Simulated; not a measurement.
# Simulated STM of Pd(111)-c(4x2)-Ce surface alloy, part 3 of 3

Wanted: filled- and empty-state images of Pd(111)-c(4x2)-Ce surface alloy.

Plane-wave DFT, PBE-D3(BJ), built-in PAW (the session's first sound run).

So far, work function, upper face (eV): step 2 (relaxing the slab) 3.65; step 3 (images and spectra) 3.64.

**4. The same run with other settings**

Level of this step: plane-wave DFT, PBE-D3(BJ), built-in PAW; Tersoff-Hamann images.

A run with a changed input: it repeats the earlier run that gave the images with kpoints.mp_grid.grid from [12, 12, 1] to [3, 3, 1]; its output block differs too.

input.yaml

```yaml
crystal:
  lattice:
    - [5.5012907576, 0.0, 0.0]
    - [0.0, 4.7642575497, 0.0]
    - [0.0, 0.0, 25.0776776414]
  atoms:
    - { symbol: Pd, position: [0.0, 0.0, 0.3389468563] }
    - { symbol: Pd, position: [0.25, 0.5, 0.3389468563] }
    - { symbol: Pd, position: [0.5, 0.0, 0.3389468563] }
    - { symbol: Pd, position: [0.75, 0.5, 0.3389468563] }
    - { symbol: Pd, position: [0.0, 0.66666667, 0.4285042938] }
    - { symbol: Pd, position: [0.25, 0.16666667, 0.4285042938] }
    - { symbol: Pd, position: [0.5, 0.66666667, 0.4285042938] }
    - { symbol: Pd, position: [0.75, 0.16666667, 0.4285042938] }
    - { symbol: Pd, position: [-0.0022205439, 0.3357280436, 0.5193535284] }
    - { symbol: Pd, position: [0.25, 0.8329985591, 0.5185396635] }
    - { symbol: Pd, position: [0.5022205439, 0.3357280436, 0.5193535284] }
    - { symbol: Pd, position: [0.75, 0.8326184804, 0.5199953907] }
    - { symbol: Pd, position: [0.0013702561, 0.001179524, 0.6096011878] }
    - { symbol: Pd, position: [0.25, 0.5042795055, 0.6097424154] }
    - { symbol: Pd, position: [0.4986297439, 0.001179524, 0.6096011878] }
    - { symbol: Ce, position: [0.75, 0.4965419746, 0.6223725927] }
kpoints:
  mp_grid: { grid: [3, 3, 1] }
hamiltonian:
  xc: pbe
  dispersion: d3bj
scf:
  occupations: { method: fermi_dirac, width: 0.05 }
  convergence: { dr2_threshold: 1.0e-09 }
  n_extra_bands: 31
efield:
  axis: 3
  dipole_correction: true
  ramp_position: 0.97
  ramp_width: 0.06
output:
  band_densities: [{ e_range: [-0.7, 0] }, { e_range: [0, 0.7] }]
  write_potential: true
  write_density: true
  volumetric_format: npy
```

Launch:

```sh
$ dft run input.yaml --threads 4 --pin off --max-ram 6144MiB --backend cpu --events-out ev --progress --plain --runs-dir out
```

Numbers of over 12 decimals in the logs are rounded to 6 here.

Output:

```text
[...]
Crystal: 16 atoms, lattice volume = 657.275 Å³
Basis set: ecut = 420 eV, 12803 PW (Γ)
Bands: 172, of which v1, the nominal top of the filled ones, is band 141 counted from 1 (140 counted from 0)
Symmetry: 2 space group operations
[...]
k-points: 4 of 9 (time reversal used)
[...]
SCF iter   1: F=—  HF=-111175.691799 eV  |F-HF|=—  |Δ(HF+E_count)|=         —  Δρ=1.30e-2  dr2=7.92e0  ethr=1.77e-3  p=0.257 e·Å  D=7.07e-2 V/Å  ΔV_dip=-1.77 eV  dr2_dipole=1.43e0  V_vac-E_F(+/−)=3.32/5.10 eV  ⟨swp⟩=7.0  Hψ=2808  notcnv=0  defer=38
[...]
SCF iter  17: F=-111175.507532 eV  HF=-111175.507532 eV  |F-HF|=1.16e-10  |Δ(HF+E_count)|=  4.51e-10  Δρ=1.45e-7  dr2=2.83e-10  ethr=1.00e-12  p=0.229 e·Å  D=6.31e-2 V/Å  ΔV_dip=-1.58 eV  dr2_dipole=6.78e-12  V_vac-E_F(+/−)=3.74/5.32 eV  ⟨swp⟩=3.0  Hψ=1413  notcnv=0
SCF 1 converged in 17 iterations: F = -111175.507532 eV  dr2 = 2.83e-10
[...]
WARN: The output density's exchange-correlation potential varies sharply where the density is thin. Do not read a vacuum level from v_tot or v_xc, or from such a field of the output density. On a cell that repeats whose density bears no net charge and no dipole along the vacuum's axis use v_es (v_loc + v_h of the components); under efield.dipole_correction with no amplitude use v_es + v_field, which holds any externa [...]
SCF converged after 17 iterations
Free energy (F): -111175.507532 eV
[...]
Internal energy: -111175.257313 eV  (E = F + TS)
E sigma→0 (E₀):  -111175.382423 eV
Entropy (-TS):   -0.250219 eV (-15.639 meV/atom)
Fermi energy:    4.541814 eV
Dipole field:    D = 0.063074 V/Å  (p = 0.229105 e·Å, saw-weighted, corrected)
Work function:   Φ+ = 3.7354 eV   Φ− = 5.3171 eV
[...]
--- Band table (eV) ---
  k-point 0: bands = [... 137 lower, 4.4579, 4.6104, 4.6836, 4.7074, 4.7245, 4.8958, 4.9060, 4.9488, ... 27 higher]
  k-point 1: bands = [... 137 lower, 4.4562, 4.4778, 4.4951, 4.5045, 4.5527, 4.6915, 4.7256, 4.9285, ... 27 higher]
  k-point 2: bands = [... 137 lower, 4.2660, 4.3038, 4.3356, 4.3575, 4.4360, 4.4628, 4.5677, 4.9058, ... 27 higher]
  k-point 3: bands = [... 137 lower, 4.3036, 4.3526, 4.4779, 4.4907, 4.5439, 4.6641, 4.8285, 4.9279, ... 27 higher]
--- Band densities, each state counted as filled ---
  window                                       electrons  max residual (eV)  cut levels
  e_range: [-0.7, 0]                           23.333333             1.7e-6           0
  e_range: [0, 0.7]                            18.888889             1.3e-4           0
```

Run time: 16 s. Hardware: 4 threads of INTEL XEON PLATINUM 8581C at 2.10GHz (Emerald Rapids), shared host; peak memory 2.2 GiB.

| quantity | this run | earlier run | difference |
| --- | --- | --- | --- |
| work function, upper face (eV) | 3.735 | 3.641 | 0.094 |
| work function, lower face (eV) | 5.317 | 5.264 | 0.053 |
| dipole along the normal (e·Å) | 0.2291 | 0.2350 | -0.0059 |
| decay constant at -0.7 V (Å⁻¹) | 1.008 | 1.029 | -0.021 |
| corrugation at -0.7 V, setpoint from 3 Å (Å) | 0.5319 | 0.4821 | 0.050 |
| decay constant at +0.7 V (Å⁻¹) | 0.9680 | 0.9367 | 0.031 |
| corrugation at +0.7 V, setpoint from 3 Å (Å) | 0.3440 | 0.2107 | 0.13 |

What moves beyond 0.01 in its unit (for the dipole 0.5 % and 5e-5 e·Å, for corrugations under 0.1 Å a tenth of their size): corrugation at +0.7 V, setpoint from 3 Å (+0.133 Å), work function, upper face (+0.0939 eV), work function, lower face (+0.0532 eV), dipole along the normal (-0.0059 e·Å) and corrugation at -0.7 V, setpoint from 3 Å (+0.0498 Å), among others.

The change shows in the results, which are not taken further.

**5. Varying the input**

Another changed input: it repeats the earlier run that gave the images with basis.ecutwfc to 22.0 Ry, scf.occupations.method from fermi_dirac to cold and scf.occupations.width from 0.05 to 0.1; its output block differs too.

Changes to input.yaml since step 4:

```diff
@@ -23,3 +23,3 @@
 kpoints:
-  mp_grid: { grid: [3, 3, 1] }
+  mp_grid: { grid: [12, 12, 1] }
 hamiltonian:
@@ -28,3 +28,3 @@
 scf:
-  occupations: { method: fermi_dirac, width: 0.05 }
+  occupations: { method: cold, width: 0.1 }
   convergence: { dr2_threshold: 1.0e-09 }
@@ -41 +41,3 @@
   volumetric_format: npy
+basis:
+  ecutwfc: "22.0 Ry"
```

Output:

```text
Warning: basis.ecutwfc = 299.325248705868 eV is below the records' recommended 420 eV, and the density's cutoff is lower with it unless basis.ecutrho_ratio is high enough to keep the records' density cutoff: compare with a run at a higher cutoff
[...]
Crystal: 16 atoms, lattice volume = 657.275 Å³
Basis set: ecut = 299.325248705868 eV, 7733 PW (Γ)
Bands: 172, of which v1, the nominal top of the filled ones, is band 141 counted from 1 (140 counted from 0)
Symmetry: 2 space group operations
[...]
k-points: 49 of 144 (time reversal used)
[...]
SCF iter   1: F=—  HF=-111228.152432 eV  |F-HF|=—  |Δ(HF+E_count)|=         —  Δρ=4.19e-1  dr2=3.81e3  ethr=3.10e-3  p=-0.000 e·Å  D=-2.03e-6 V/Å  ΔV_dip=0.00 eV  dr2_dipole=8.54e2  V_vac-E_F(+/−)=3.33/3.33 eV  ⟨swp⟩=6.8  Hψ=31071  notcnv=0  defer=101
[...]
SCF iter  83: F=-111172.560824 eV  HF=-111172.560824 eV  |F-HF|=8.73e-11  |Δ(HF+E_count)|=  3.35e-10  S|Δr|=    0.00e0  Δρ=1.55e-7  dr2=3.08e-10  ethr=1.00e-12  p=0.237 e·Å  D=6.53e-2 V/Å  ΔV_dip=-1.64 eV  dr2_dipole=9.77e-12  V_vac-E_F(+/−)=3.65/5.28 eV  ⟨swp⟩=14.6  Hψ=25903  notcnv=0
SCF 1 converged in 83 iterations: F = -111172.560824 eV  dr2 = 3.08e-10
[...]
SCF converged after 83 iterations
Stability not checked: this state was not tested for a lower state beside it, because cold or Methfessel-Paxton smearing, or corrected tetrahedra, fill the levels in a way that the test cannot read (fill_not_monotonic; see scf.lower_state_search)
Free energy (F): -111172.560824 eV
[...]
Internal energy: -111172.587029 eV  (E = F + TS)
E sigma→0 (E₀):  -111172.569559 eV
Entropy (-TS):   0.026205 eV (1.638 meV/atom)
Fermi energy:    4.602498 eV
Step filling:    the computed levels leave a gap of 0.0007 eV = 0.0 smearing widths at the electron count; against every level under it full and every level over it empty, smearing changes F+E_penalty+E_count by +8.415 meV and its σ→0 estimate by -0.320 meV
Dipole field:    D = 0.065269 V/Å  (p = 0.237078 e·Å, saw-weighted, corrected)
Work function:   Φ+ = 3.6461 eV   Φ− = 5.2830 eV
[...]
--- Band table (eV; the first three rows and the last of 49) ---
  k-point 0: bands = [... 137 lower, 4.4936, 4.6461, 4.7124, 4.7406, 4.7498, 4.8802, 4.8834, 4.9339, ... 27 higher]
  k-point 1: bands = [... 137 lower, 4.5791, 4.5942, 4.7081, 4.7198, 4.7378, 4.8766, 4.8866, 4.9075, ... 27 higher]
  k-point 2: bands = [... 137 lower, 4.4934, 4.6012, 4.6490, 4.7285, 4.7534, 4.8074, 4.8841, 4.8979, ... 27 higher]
  k-point 48: bands = [... 137 lower, 4.4167, 4.4325, 4.4642, 4.7648, 4.7840, 4.8189, 4.8614, 4.9686, ... 27 higher]
--- Band densities, each state counted as filled ---
  window                                       electrons  max residual (eV)  cut levels
  e_range: [-0.7, 0]                           21.472222             3.8e-6           0
  e_range: [0, 0.7]                            19.694444             4.8e-4           0
```

The job ended after 5.5 min (4 threads; peak memory 3.8 GiB).

| quantity | this run | earlier run | difference |
| --- | --- | --- | --- |
| work function, upper face (eV) | 3.646 | 3.641 | 0.0046 |
| work function, lower face (eV) | 5.283 | 5.264 | 0.019 |
| dipole along the normal (e·Å) | 0.2371 | 0.2350 | 0.0021 |
| decay constant at -0.7 V (Å⁻¹) | 1.030 | 1.029 | 9.1e-4 |
| corrugation at -0.7 V, setpoint from 3 Å (Å) | 0.4905 | 0.4821 | 0.0084 |
| decay constant at +0.7 V (Å⁻¹) | 0.9312 | 0.9367 | -0.0056 |
| corrugation at +0.7 V, setpoint from 3 Å (Å) | 0.2193 | 0.2107 | 0.0086 |

What moves beyond 0.01 in its unit (for the dipole 0.5 % and 5e-5 e·Å, for corrugations under 0.1 Å a tenth of their size): work function, lower face (+0.0191 eV) and dipole along the normal (+0.00208 e·Å).

The change shows in the results, which are not taken further.

**6. Results**

```json
{
  "work function": "3.64 eV",
  "filled states, sample bias -0.2 V, setpoint the mean density at 3 Å": "corrugation 0.92 Å, highest over Pd",
  "filled states, sample bias -0.2 V, setpoint the mean density at 5 Å": "corrugation 0.25 Å, highest over Pd",
  "filled states, sample bias -0.7 V, setpoint the mean density at 3 Å": "corrugation 0.48 Å, highest over Pd",
  "filled states, sample bias -0.7 V, setpoint the mean density at 5 Å": "corrugation 0.17 Å, highest 0.8 Å off the nearest upper atom (Pd)",
  "filled states, sample bias -1.5 V, setpoint the mean density at 3 Å": "corrugation 0.43 Å, highest over Pd",
  "filled states, sample bias -1.5 V, setpoint the mean density at 5 Å": "corrugation 0.15 Å, highest over Pd",
  "empty states, sample bias +0.2 V, setpoint the mean density at 3 Å": "corrugation 0.83 Å, highest over Pd",
  "empty states, sample bias +0.2 V, setpoint the mean density at 5 Å": "corrugation 0.47 Å, highest 1.4 Å off the nearest upper atom (Pd)",
  "empty states, sample bias +0.7 V, setpoint the mean density at 3 Å": "corrugation 0.21 Å, highest over Ce",
  "empty states, sample bias +0.7 V, setpoint the mean density at 5 Å": "corrugation 0.020 Å, highest 1.4 Å off the nearest upper atom (Pd)",
  "empty states, sample bias +1.5 V, setpoint the mean density at 3 Å": "corrugation 0.24 Å, highest 1.4 Å off the nearest upper atom (Pd)",
  "empty states, sample bias +1.5 V, setpoint the mean density at 5 Å": "corrugation 0.064 Å, highest 1.4 Å off the nearest upper atom (Pd)"
}
```

The bright spots lie over Pd or, by bias and height, over a point to the side of Pd in the filled states and over Pd or, by bias and height, over a site between the upper atoms or, by bias and height, over Ce in the empty states, with corrugations from 0.020 to 0.92 Å. Between 3 and 5 Å the density falls as exp(−2κz) with κ from 0.86 to 1.07 Å⁻¹, so the current drops by a factor of 5.6 to 8.5 per ångström. The Tersoff-Hamann model takes an s-wave tip and leaves out forces between tip and sample. The in-plane cell was held at the value typed in, not relaxed. The main runs have no spin polarisation; a magnetic state could lie lower and would change these results. Spin-orbit coupling is left out, which matters for the bands of elements this heavy.

[Logs are printed without paths, hosts, clocks, repeated set-up lines and the standing remarks that a program may print on its own settings, such as how far it seeks lower states.]

[Hosts, paths, dates, database ids (printed as entryN), source tags and the programs' standing remarks are cut or masked in the printed files.]
